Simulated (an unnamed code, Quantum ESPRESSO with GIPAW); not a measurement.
# Solid-state NMR of SF6 by GIPAW

Aim: the magnetic shielding tensor of every site in SF6 and the field gradients at its nuclei.

Method: DFT, PBEsol, plane-wave PAW (pslibrary 1.0.0 recipes), scalar-relativistic, GIPAW; a patched development version of the program, in Quantum ESPRESSO with GIPAW 8.0dev (patched build).

## 1. Starting point

Symmetry: C2/m, No. 12, monoclinic system. The conventional cell has a = 13.803 Å, b = 8.139 Å, c = 4.749 Å, α = 90.00°, β = 95.59°, γ = 90.00°. Nearest to S lie 6 F at 1.59 Å. Nearest to F lie 1 S at 1.59 Å. F has 1 S at 1.59 Å nearest. F has 1 S at 1.59 Å nearest. Farther neighbours and most contacts between anions are not listed.

The cell is an entry of the Crystallography Open Database; it need not be the form that is stable at ambient conditions.

This structure had its atoms relaxed beforehand (DFT, PBEsol, plane-wave PAW (pslibrary 1.0.0 recipes), Quantum ESPRESSO with GIPAW), starting from the database entry, since shieldings follow bond lengths closely.

## 2. Self-consistent run

The shielding is a linear response of the occupied states, which this run provides. It is converged far beyond what an energy needs, since the response uses the wavefunctions themselves. No empty states are asked for: the response is solved without them. The mesh has a spacing of 0.45 Å⁻¹ at most. The PAW files were made with ld1.x from the pslibrary 1.0.0 recipes, with GIPAW reconstruction switched on (the recipe of F slightly mended, as the packaged one fails to give a sound file).

scf.in

```
&control
  calculation = 'scf'
  prefix = 'x'
  outdir = './tmp/'
  pseudo_dir = './'
/
&system
  ibrav = 0
  nat = 21
  ntyp = 2
  ecutwfc = 55
  ecutrho = 330
  nbnd = 72
/
&electrons
  conv_thr = 1.0d-10
  mixing_beta = 0.7
  electron_maxstep = 100
/
ATOMIC_SPECIES
  S 32.060 S.pbesol-n-kjpaw_psl.1.0.0-gipaw.UPF
  F 18.998 F.pbesol-n-kjpaw_psl.1.0.0-gipaw.UPF
CELL_PARAMETERS angstrom
  6.90140000 -4.06960000 0.00000000
  6.90140000 4.06960000 0.00000000
  -0.46230525 0.00000000 4.72684612
ATOMIC_POSITIONS crystal
  S 0.00000000 0.00000000 0.00000000
  S 0.33164611 0.33164611 0.41568448
  S 0.66835389 0.66835389 0.58431552
  F 0.47132123 0.74731902 0.40412142
  F 0.25268098 0.52867877 0.59587858
  F 0.52867877 0.25268098 0.59587858
  F 0.74731902 0.47132123 0.40412142
  F 0.20313665 0.92726719 0.87586773
  F 0.07273281 0.79686335 0.12413227
  F 0.79686335 0.07273281 0.12413227
  F 0.92726719 0.20313665 0.87586773
  F 0.41160613 0.41160613 0.19671095
  F 0.58839387 0.58839387 0.80328905
  F 0.93022854 0.93022854 0.71381869
  F 0.06977146 0.06977146 0.28618131
  F 0.25169947 0.25169947 0.63456529
  F 0.74830053 0.74830053 0.36543471
  F 0.58942744 0.86534636 0.76471591
  F 0.13465364 0.41057256 0.23528409
  F 0.41057256 0.13465364 0.23528409
  F 0.86534636 0.58942744 0.76471591
K_POINTS automatic
  2 2 3 0 0 0
```

Started as:

```
mpirun -np 4 pw.x -nk 4 -in scf.in > scf.out
```

The log of the run:

```text
using ibrav=0 with symmetry is DISCOURAGED, use correct ibrav instead

     bravais-lattice index     =            0
     lattice parameter (alat)  =      15.1403  a.u.
     unit-cell volume          =    1791.7895 (a.u.)^3
     number of atoms/cell      =           21
     number of atomic types    =            2
     number of electrons       =       144.00
     number of Kohn-Sham states=           72
     kinetic-energy cutoff     =      55.0000  Ry
     charge density cutoff     =     330.0000  Ry
     scf convergence threshold =      1.0E-10
     mixing beta               =       0.7000
     number of iterations used =            8  plain     mixing
     Exchange-correlation= SLA-PW-PSX-PSC
                           (   1   4  10   8   0   0   0)
[...]
S                 6.00    32.06000     S ( 1.00)
     F                 7.00    18.99800     F ( 1.00)

      4 Sym. Ops., with inversion, found
[...]
number of k points=     6
[...]
Dense  grid:   181363 G-vectors     FFT dimensions: (  90,  90,  54)

     Smooth grid:    98659 G-vectors     FFT dimensions: (  72,  72,  45)

     Check: negative core charge=   -0.000003

     Initial potential from superposition of free atoms

     starting charge     143.9999, renormalised to     144.0000
     Starting wfcs are   84 randomized atomic wfcs

     Self-consistent Calculation

     iteration #  1     ecut=    55.00 Ry     beta= 0.70
     Davidson diagonalization with overlap
     ethr =  1.00E-02,  avg # of iterations =  2.0

     total energy              =   -1251.04213228 Ry
     estimated scf accuracy    <       3.30268394 Ry

     iteration #  2     ecut=    55.00 Ry     beta= 0.70
     Davidson diagonalization with overlap
     ethr =  2.29E-03,  avg # of iterations =  3.0

     total energy              =   -1252.19748308 Ry
     estimated scf accuracy    <       3.34743465 Ry

     iteration #  3     ecut=    55.00 Ry     beta= 0.70
     Davidson diagonalization with overlap
     ethr =  2.29E-03,  avg # of iterations =  3.0

     total energy              =   -1252.64774539 Ry
     estimated scf accuracy    <       0.10338978 Ry

[...]
total energy              =   -1252.74165699 Ry
[...]
iteration # 14     ecut=    55.00 Ry     beta= 0.70
     Davidson diagonalization with overlap
     ethr =  7.28E-12,  avg # of iterations =  2.0

     total energy              =   -1252.74165698 Ry
     estimated scf accuracy    <       0.00000002 Ry

     iteration # 15     ecut=    55.00 Ry     beta= 0.70
     Davidson diagonalization with overlap
     ethr =  7.28E-12,  avg # of iterations =  4.0

     End of self-consistent calculation
     [one-electron energies left out]

!    total energy              =   -1252.74165699 Ry
     total all-electron energy =     -5976.862369 Ry
     estimated scf accuracy    <          4.1E-11 Ry

     The total energy is the sum of the following terms:
     one-electron contribution =    -594.75880681 Ry
     hartree contribution      =     373.79627802 Ry
     xc contribution           =    -185.63442605 Ry
     ewald contribution        =    -518.85725020 Ry
     one-center paw contrib.   =    -327.28745194 Ry

     convergence has been achieved in  15 iterations
[...]
JOB DONE.
```

The job ended after 99 s (4 MPI ranks of Arm Neoverse V1, shared host; peak memory 1.5 GiB; 6.6 min of CPU time).

It converged in 15 cycles to an estimated accuracy of 4e-11 Ry, on 6 irreducible k-points.

## 3. Magnetic response

The job finds the current that a weak uniform field induces (applied as a long wave, q_gipaw) and the field that this current makes at each nucleus. On atoms with p or d valence electrons much of the paramagnetic part arises close to the nucleus, where the PAW partial waves rebuild the true states. pawproj makes the reconstruction use the PAW data sets' own projectors.

nmr.in

```
&inputgipaw
  job = 'nmr'
  prefix = 'x'
  tmp_dir = './tmp/'
  restart_mode = 'from_scratch'
  verbosity = 'low'
  q_gipaw = 0.01
  spline_ps = .true.
  conv_threshold = 1.0d-11
  use_nmr_macroscopic_shape = .false.
  pawproj(1) = .true.
  pawproj(2) = .true.
/
```

Started as:

```
mpirun -np 4 gipaw.x -in nmr.in > nmr.out
```

The log of the run:

```text
[banner, memory and clock lines left out]
[a note of our patched build left out]

     Parallelizing q-star over 1 images

     IMPORTANT: XC functional enforced from input :
     Exchange-correlation= PBESOL
                           (   1   4  10   8   0   0   0)
     Any further DFT definition will be discarded
     Please, verify this is what you really want

     Check: negative core charge=   -0.000003
[...]
alpha_pv=     50.6975 eV

     spline_ps is .false., expect some extrapolation errors

     q-space interpolation up to    66.00 Rydberg

     GIPAW job: nmr
     NMR macroscopic correction: no
[...]
Computing the magnetic susceptibility     isolve=0    ethr=  0.1000E-10
     Starting from scratch
     k-point #    1 of     6      pool #  1    cpu time:       1.5
[...]
End of magnetic susceptibility calculation

     f-sum rule (1st term):
          -121.2353          0.0000          0.0002
            -0.0000       -121.2348         -0.0000
             0.0002          0.0000       -121.2373

     f-sum rule (2nd term):
            -6.9337          0.0000          0.0001
             0.0000         -6.9344          0.0000
             0.0000          0.0000         -6.9339

     f-sum rule (should be  -128.1229):
          -128.1690          0.0000          0.0002
            -0.0000       -128.1691         -0.0000
             0.0002          0.0000       -128.1712

[... susceptibilities left out ...]
     Contributions to the NMR chemical shifts: -------------------------------

     Macroscopic shape contribution in ppm:                    0.00
             0.0000          0.0000          0.0000
             0.0000          0.0000          0.0000
             0.0000          0.0000          0.0000

     Core contribution in ppm:

     Atom  1  S   pos: (  0.000000  0.000000  0.000000)  core sigma:         978.84
     Atom  2  S   pos: (  0.547368  0.000000  0.245244)  core sigma:         978.84
     Atom  3  S   pos: (  1.117712  0.000000  0.344732)  core sigma:         978.84
     Atom  4  F   pos: (  1.026407  0.140191  0.238422)  core sigma:         305.83
     Atom  5  F   pos: (  0.638673  0.140191  0.351554)  core sigma:         305.83
     Atom  6  F   pos: (  0.638673 -0.140191  0.351554)  core sigma:         305.83
     Atom  7  F   pos: (  1.026407 -0.140191  0.238422)  core sigma:         305.83
     Atom  8  F   pos: (  0.923180  0.367817  0.516741)  core sigma:         305.83
     Atom  9  F   pos: (  0.741899  0.367817  0.073235)  core sigma:         305.83
     Atom 10  F   pos: (  0.741899 -0.367817  0.073235)  core sigma:         305.83
     Atom 11  F   pos: (  0.923180 -0.367817  0.516741)  core sigma:         305.83
     Atom 12  F   pos: (  0.697757  0.000000  0.116055)  core sigma:         305.83
     Atom 13  F   pos: (  0.967323 -0.000000  0.473921)  core sigma:         305.83
[...]
Atom 20  F   pos: (  0.456076 -0.140151  0.138812)  core sigma:         305.83
     Atom 21  F   pos: (  1.209003 -0.140151  0.451164)  core sigma:         305.83

     Bare contribution in ppm:

     Atom  1  S   pos: (  0.000000  0.000000  0.000000)  bare sigma:         -51.87
[...]
Atom  2  S   pos: (  0.547368  0.000000  0.245244)  bare sigma:         -51.90
[...]
Atom  3  S   pos: (  1.117712  0.000000  0.344732)  bare sigma:         -51.90
[...]
Atom  4  F   pos: (  1.026407  0.140191  0.238422)  bare sigma:          41.76
[...]
Atom  5  F   pos: (  0.638673  0.140191  0.351554)  bare sigma:          41.76
[...]
Atom  6  F   pos: (  0.638673 -0.140191  0.351554)  bare sigma:          41.76
[...]
Atom  7  F   pos: (  1.026407 -0.140191  0.238422)  bare sigma:          41.76
[...]
Atom  8  F   pos: (  0.923180  0.367817  0.516741)  bare sigma:          41.96
[...]
Atom  9  F   pos: (  0.741899  0.367817  0.073235)  bare sigma:          41.96
[...]
Atom 10  F   pos: (  0.741899 -0.367817  0.073235)  bare sigma:          41.96
[...]
Atom 11  F   pos: (  0.923180 -0.367817  0.516741)  bare sigma:          41.96
[...]
Atom 12  F   pos: (  0.697757  0.000000  0.116055)  bare sigma:          41.66
[...]
Atom 13  F   pos: (  0.967323 -0.000000  0.473921)  bare sigma:          41.66
[...]
Atom 20  F   pos: (  0.456076 -0.140151  0.138812)  bare sigma:          41.69
[...]
Atom 21  F   pos: (  1.209003 -0.140151  0.451164)  bare sigma:          41.69
[...]
Diamagnetic contribution in ppm:

     Atom  1  S   pos: (  0.000000  0.000000  0.000000)  dia sigma:          -4.44
[...]
Atom  2  S   pos: (  0.547368  0.000000  0.245244)  dia sigma:          -4.44
[...]
Atom  3  S   pos: (  1.117712  0.000000  0.344732)  dia sigma:          -4.44
[...]
Atom  4  F   pos: (  1.026407  0.140191  0.238422)  dia sigma:          42.59
[...]
Atom  5  F   pos: (  0.638673  0.140191  0.351554)  dia sigma:          42.59
[...]
Atom 12  F   pos: (  0.697757  0.000000  0.116055)  para_oo sigma:          -4.02
[...]
Atom 13  F   pos: (  0.967323 -0.000000  0.473921)  para_oo sigma:          -4.02
[...]
Atom 20  F   pos: (  0.456076 -0.140151  0.138812)  para_oo sigma:          -4.02
[...]
Atom 21  F   pos: (  1.209003 -0.140151  0.451164)  para_oo sigma:          -4.02
[...]
Paramagnetic US L_R Q_R contribution in ppm:

     Atom  1  S   pos: (  0.000000  0.000000  0.000000)  para_lq sigma:          27.92
[...]
Atom  2  S   pos: (  0.547368  0.000000  0.245244)  para_lq sigma:          27.86
[...]
Atom  3  S   pos: (  1.117712  0.000000  0.344732)  para_lq sigma:          27.86
[...]
Atom  4  F   pos: (  1.026407  0.140191  0.238422)  para_lq sigma:        -347.99
[...]
Atom  5  F   pos: (  0.638673  0.140191  0.351554)  para_lq sigma:        -347.99
[...]
Atom  6  F   pos: (  0.638673 -0.140191  0.351554)  para_lq sigma:        -347.99
[...]
Atom  7  F   pos: (  1.026407 -0.140191  0.238422)  para_lq sigma:        -347.99
[...]
Atom  8  F   pos: (  0.923180  0.367817  0.516741)  para_lq sigma:        -347.78
[...]
Atom  9  F   pos: (  0.741899  0.367817  0.073235)  para_lq sigma:        -347.78
[...]
Atom 10  F   pos: (  0.741899 -0.367817  0.073235)  para_lq sigma:        -347.78
[...]
Atom 11  F   pos: (  0.923180 -0.367817  0.516741)  para_lq sigma:        -347.78
[...]
Atom 12  F   pos: (  0.697757  0.000000  0.116055)  para_lq sigma:        -348.00
[...]
Atom 13  F   pos: (  0.967323 -0.000000  0.473921)  para_lq sigma:        -348.00
[...]
Atom 20  F   pos: (  0.456076 -0.140151  0.138812)  para_lq sigma:        -347.96
[...]
Atom 21  F   pos: (  1.209003 -0.140151  0.451164)  para_lq sigma:        -347.96
[...]
Total NMR chemical shifts in ppm: ---------------------------------------
     (adopting the Simpson convention for anisotropy and asymmetry)-----------

     Atom  1  S   pos: (  0.000000  0.000000  0.000000)  Total sigma:         208.62
           208.4530         -0.0000         -0.0001
            -0.0000        208.7277          0.0000
            -0.1807         -0.0000        208.6805

     S       1    anisotropy:     -0.30    eta:    0.0788
[...]
Atom  2  S   pos: (  0.547368  0.000000  0.245244)  Total sigma:         207.95
           208.0101          0.0000         -0.1706
             0.0000        208.0833         -0.0000
            -0.0879         -0.0000        207.7418

     S       2    anisotropy:     -0.38    eta:    0.0825
[...]
Atom  3  S   pos: (  1.117712  0.000000  0.344732)  Total sigma:         207.95
[... its tensor is left out ...]
     Atom  4  F   pos: (  1.026407  0.140191  0.238422)  Total sigma:          19.77
           -33.6791       -143.7885        108.7227
          -143.8472         93.6006       -167.5902
           109.0224       -167.6362         -0.6012

     F       4    anisotropy:    441.56    eta:    0.0014
[...]
Atom  5  F   pos: (  0.638673  0.140191  0.351554)  Total sigma:          19.77
[... its tensor is left out ...]
     Atom  6  F   pos: (  0.638673 -0.140191  0.351554)  Total sigma:          19.77
[... its tensor is left out ...]
     Atom  7  F   pos: (  1.026407 -0.140191  0.238422)  Total sigma:          19.77
[... its tensor is left out ...]
     Atom  8  F   pos: (  0.923180  0.367817  0.516741)  Total sigma:          20.81
            33.9113       -188.4939        -98.5740
          -188.7168         94.5856        116.1642
           -98.6827        115.6826        -66.0697

     F       8    anisotropy:    442.67    eta:    0.0007
[...]
Atom  9  F   pos: (  0.741899  0.367817  0.073235)  Total sigma:          20.81
[... its tensor is left out ...]
     Atom 10  F   pos: (  0.741899 -0.367817  0.073235)  Total sigma:          20.81
[... its tensor is left out ...]
     Atom 11  F   pos: (  0.923180 -0.367817  0.516741)  Total sigma:          20.81
[... its tensor is left out ...]
     Atom 12  F   pos: (  0.697757  0.000000  0.116055)  Total sigma:          19.18
           125.7064          0.0000       -217.0060
             0.0000       -128.1094         -0.0000
          -216.9671          0.0000         59.9309

     F      12    anisotropy:    439.66    eta:    0.0050
[...]
Atom 13  F   pos: (  0.967323 -0.000000  0.473921)  Total sigma:          19.18
[... its tensor is left out ...]
     Atom 14  F   pos: (  1.561392 -0.000000  0.421136)  Total sigma:          20.18
            -5.2203         -0.0000        195.9669
            -0.0000       -126.6309          0.0000
           195.2744         -0.0000        192.4024

     F      14    anisotropy:    438.85    eta:    0.0036
[...]
Atom 15  F   pos: (  0.103688  0.000000  0.168840)  Total sigma:          20.18
[... its tensor is left out ...]
     Atom 16  F   pos: (  0.397007 -0.000000  0.374378)  Total sigma:          19.53
           126.0742          0.0000       -217.4077
             0.0000       -127.6424          0.0000
          -217.6792          0.0000         60.1643

     F      16    anisotropy:    440.42    eta:    0.0025
[...]
Atom 17  F   pos: (  1.268072  0.000000  0.215598)  Total sigma:          19.53
[... its tensor is left out ...]
     Atom 18  F   pos: (  1.209003  0.140151  0.451164)  Total sigma:          19.38
           -34.3411        143.9725        108.8838
           143.9294         93.3401        167.3802
           108.8669        166.9314         -0.8728

     F      18    anisotropy:    441.25    eta:    0.0019
[...]
Atom 19  F   pos: (  0.456076  0.140151  0.138812)  Total sigma:          19.38
[... its tensor is left out ...]
     Atom 20  F   pos: (  0.456076 -0.140151  0.138812)  Total sigma:          19.38
[... its tensor is left out ...]
     Atom 21  F   pos: (  1.209003 -0.140151  0.451164)  Total sigma:          19.38
[... its tensor is left out ...]
```

The job ended after 16 min (4 MPI ranks; peak memory 0.94 GiB).

The f-sum rule is met to 0.048 of 128.1 (0.04 %). Converged shieldings require that this miss be small, but a small miss does not prove them.

From the symmetric part of each tensor, with principal values σ11 ≤ σ22 ≤ σ33: σ_iso is their mean, the span is σ33 − σ11 and the skew 3(σ_iso − σ22)/span. (gipaw.x prints an anisotropy in another convention.)

```tsv
site	atom no.	atoms in cell	σ_iso (ppm)	span (ppm)	skew
S(1)	1	1	208.6	0.3	-0.89
S(2)	2	2	207.9	0.4	-0.89
F(1)	4	4	19.8	441.8	1.00
F(2)	8	4	20.8	442.8	1.00
F(3)	12	2	19.2	440.4	0.99
F(4)	14	2	20.2	439.4	1.00
F(5)	16	2	19.5	440.8	1.00
F(6)	18	4	19.4	441.5	1.00
```

The macroscopic shape term is switched off. For a spherical sample the valence susceptibility of this run would add about 6 ppm to every site, a rough estimate, since the susceptibility converges slowly and lacks part of the PAW terms. Differences within the crystal don't depend on it, but shieldings of different compounds can't be compared to better than a few ppm without it.

In this run the largest span is that of F(2) (site symmetry 1), with principal values -126.9, -126.6 and 315.9 ppm. On F(1) the most shielded direction lies along its short bond to S: a field along the bond can't mix the bonding orbital with those across it, so the paramagnetic term is smallest there. On F(2) the most shielded direction lies along its short bond to S: a field along the bond can't mix the bonding orbital with those across it, so the paramagnetic term is smallest there.

(Continued in part 2 of 2.)

[Banner, clock, file and message-heading lines were taken out of the pw.x and gipaw.x logs.]

[Logs are printed without paths, hosts, clocks, repeated set-up lines and the standing remarks that a program may print on its own settings, such as how far it seeks lower states.]

[Hosts, paths, dates, database ids (printed as entryN), source tags and the programs' standing remarks are cut or masked in the printed files.]

[Where no reference line passes its bar on scatter, no shift is given, so a measured shift of this compound may stand uncompared.]
